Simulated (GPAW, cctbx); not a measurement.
## By hand: from a DFT structure factor to an extinction distance in beta Ga2O3

beta Ga2O3, C2/m (no. 12), a = 12.5452 Å, b = 3.1137 Å, c = 5.9358 Å, α = 90.00°, β = 103.74°, γ = 90.00°.

| atom | mult. | x | y | z |
| --- | --- | --- | --- | --- |
| Ga1 | 4 | 0.5912 | 1/2 | 0.7960 |
| Ga2 | 4 | 0.6593 | 0 | 0.3157 |
| O1 | 4 | 0.6675 | 1/2 | 0.1116 |
| O2 | 4 | 0.6733 | 1/2 | 0.5602 |
| O3 | 4 | 0.9968 | 1/2 | 0.2551 |

The start was typed in with rough parameters and relaxed.

A DFT run (GPAW, PBE, 550 eV, 6×4×6 k-points (along the axes of the calculation cell), Fermi–Dirac width 0.05 eV) gives the static X-ray structure factor of 201 as 32.597 e for the conventional cell; superposed free atoms give 33.055 e. **Problem.** Find the Fourier component V of the crystal potential and the two-beam extinction distance at 120 kV in both cases.

## 1. Geometry

The cell volume is Ω = 225.22 Å³ and d(201) = 3.7651 Å, so g = 1/d = 0.2656 Å⁻¹.

## 2. The nuclei

Electrons feel nuclei as well as electrons, so the nuclear charges are summed with the same phases.

Phase sums Σ exp(2πi h·x), turned so that the total is real and positive: Ga +1.304, O -0.409. Then F_Z = 31 × (+1.304) + 8 × (-0.409) = 37.16 e. The electron term has the same sign for this reflection.

## 3. Mott–Bethe

Poisson's equation, term by term, gives V = (e/4πε₀)(F_Z − F)/(πΩg²), with e/4πε₀ = 14.3996 V Å.

The prefactor is 14.3996 × 3.7651²/(π × 225.22) = 0.28850 V per electron. Free atoms: (37.16 − 33.055) × 0.28850 = 1.185 V. Crystal: (37.16 − 32.597) × 0.28850 = 1.317 V. F changes by -1.39 % and V by +11.1 %: the same 0.46 e is measured against F_Z − F = 4.1 e in place of F = 33.1 e.

## 4. Extinction distance

In the two-beam case ξ = 1/(λU) with U = 2γm₀eV/h², that is ξ = 150.41 V Å²/(γλV).

At 120 kV, λ = 0.03349 Å and γ = 1.2348. Free atoms: ξ = 3068 Å. Crystal: ξ = 2761 Å. The thickness fringes go as sin²(πt/ξ), so the two patterns slip by a quarter of a period when t|1/ξ₁ − 1/ξ₀| = 1/4, at t ≈ 688 nm. Thermal motion, absorption and many-beam coupling, left out here, change a real pattern.

## 5. Answer

V(201) is 1.32 V against 1.19 V, and ξ is 2761 against 3068 Å. Limits: static atoms, two beams.

Measured cost of the runs behind these results (Ga2O3), on shared hosts:

| program | run | level | atoms | k-mesh | cutoff | hardware | wall time |
| --- | --- | --- | --- | --- | --- | --- | --- |
| GPAW | relaxation | PBE | 10 | 6×4×6 | 900 eV | 8 MPI ranks of Arm Neoverse V2 | 7.4 min |
| GPAW | SCF and density | PBE | 10 | 6×4×6 | 550 eV | 8 MPI ranks of Arm Neoverse V2 | 29 s |
| cctbx | structure factors | – | – | – | – | 1 thread of Arm Neoverse V2 | 0.28 s |

Each time is that of one step. Some steps read the files of earlier runs, which need not all be listed here.
